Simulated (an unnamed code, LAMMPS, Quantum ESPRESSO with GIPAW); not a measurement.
# From local structure to NMR parameters in Si8Ba8O24

The model is a silicate glass of 40 atoms, Si8Ba8O24, relaxed by DFT.

```
Si Ba O
1.0
     8.00248    0.67244   -0.17722
     0.67244    9.63628   -0.41529
    -0.17722   -0.41529    8.62578
Si Ba O
8 8 24
Cartesian
  1.2226 2.6295 5.2606
  6.2589 7.9044 4.9260
  4.4177 5.4876 -0.1695
  5.0797 1.1061 0.5946
  1.1847 0.2228 3.2893
  6.7345 10.3277 2.9370
  1.6514 5.2610 0.9928
  4.1080 7.9295 7.1459
  5.2413 2.0084 6.3371
  7.2167 5.3370 6.6785
  7.2047 4.5219 2.5139
  4.3722 7.7048 2.2379
  8.4603 8.6041 8.4515
  3.3730 3.4449 2.9570
  1.6765 1.3170 8.2180
  1.6010 6.8743 4.7364
  5.9862 9.7940 1.5469
  5.7603 2.2343 3.6546
  4.9934 4.3205 7.2563
  0.2397 5.8848 0.4840
  8.2957 9.8809 2.7633
  1.0145 4.1874 4.7733
  2.7111 2.3031 5.8067
  2.7610 5.3824 -0.2609
  6.5094 1.4891 -0.0280
  4.1349 -0.3213 8.1201
  1.0357 1.7985 3.7860
  4.5503 6.7422 8.2056
  2.7440 8.9177 3.8116
  1.3908 3.6742 1.3024
  2.2535 6.0066 2.3168
  1.6647 0.1527 1.7494
  0.0365 2.2499 6.3241
  6.4490 6.7375 3.8319
  4.0576 2.3048 0.8168
  4.8095 7.5967 5.6863
  4.9448 5.2281 1.3395
  7.4566 7.9743 6.0041
  6.0789 9.3810 4.1387
  2.5257 8.0939 7.0058
```

Atoms are numbered through the whole cell, in this order.

| atom | surroundings | mean bond (Å) |
| --- | --- | --- |
| Ba9 | Ba[8] | 2.861 |
| Ba10 | Ba[7] | 2.832 |
| Ba11 | Ba[7] | 2.826 |
| Ba12 | Ba[8] | 2.793 |
| Ba13 | Ba[7] | 2.771 |
| Ba14 | Ba[8] | 2.851 |
| Ba15 | Ba[7] | 2.757 |
| Ba16 | Ba[7] | 2.834 |

**Question.** What NMR parameters does DFT with PBEsol give for these sites (GIPAW shieldings, PAW field gradients)?

σ_iso holds no macroscopic shape term. C_Q is for 137Ba.

| atom | σ_iso (ppm) | span (ppm) | C_Q (MHz) | η_Q |
| --- | --- | --- | --- | --- |
| Ba9 | 4941 | 311 | 65.4 | 0.56 |
| Ba10 | 4668 | 365 | 67.0 | 0.30 |
| Ba11 | 5030 | 365 | -82.7 | 0.21 |
| Ba12 | 4889 | 273 | -75.6 | 0.90 |
| Ba13 | 4743 | 836 | -62.0 | 0.55 |
| Ba14 | 4958 | 369 | 80.7 | 0.39 |
| Ba15 | 4947 | 474 | -93.6 | 0.50 |
| Ba16 | 4935 | 504 | 129.6 | 0.21 |

The 137Ba classes overlap, and bond length explains only part of their spread (correlation with the shift (read from the shieldings) -0.20 over 8 atoms). The shares of structural units belong to this one small cell, cooled at 10 K/ps, and are not those of a real glass; strain and the lack of motion tend to raise C_Q of tetrahedral and modifier sites. Spin-orbit coupling is missing, which matters for the heavy atoms and their light neighbours. The response used a single k-point, (¼, ¼, ¼). In tests on three oxide cells of about 25 atoms that left errors of 1 to 3.5 ppm on Si and Al, under 1 ppm on B, Li and H and 5 to 12 ppm on O (r.m.s., against a shifted 2×2×2 mesh); other nuclei were not tested. Spans missed by up to 10 ppm on Si and Al and by tens of ppm on O, so none are given for anions.

Source: calculation with the unnamed code and Quantum ESPRESSO with GIPAW.

Measured cost of this study's runs, whether or not they are used above (PBEsol, BaSiO3, 40 atoms), on shared hosts:

| program | run | k-mesh | cutoff | hardware | wall time |
| --- | --- | --- | --- | --- | --- |
| unnamed code | SCF and fields at the nuclei | 2×2×2 | 420 eV | 4 threads of Arm Neoverse V1 | 36 s |

Each time is that of one step. Some steps read the files of earlier runs, which need not all be listed here.

[Logs are printed without paths, hosts, clocks, repeated set-up lines and the standing remarks that a program may print on its own settings, such as how far it seeks lower states.]

[Hosts, paths, dates, database ids (printed as entryN), source tags and the programs' standing remarks are cut or masked in the printed files.]

[Where a shifted k mesh is named, it is that of the shielding runs; field gradients and relaxations by the unnamed code can have run on the unshifted mesh.]

[This study's Quantum ESPRESSO runs used a patched development version (8.0dev).]
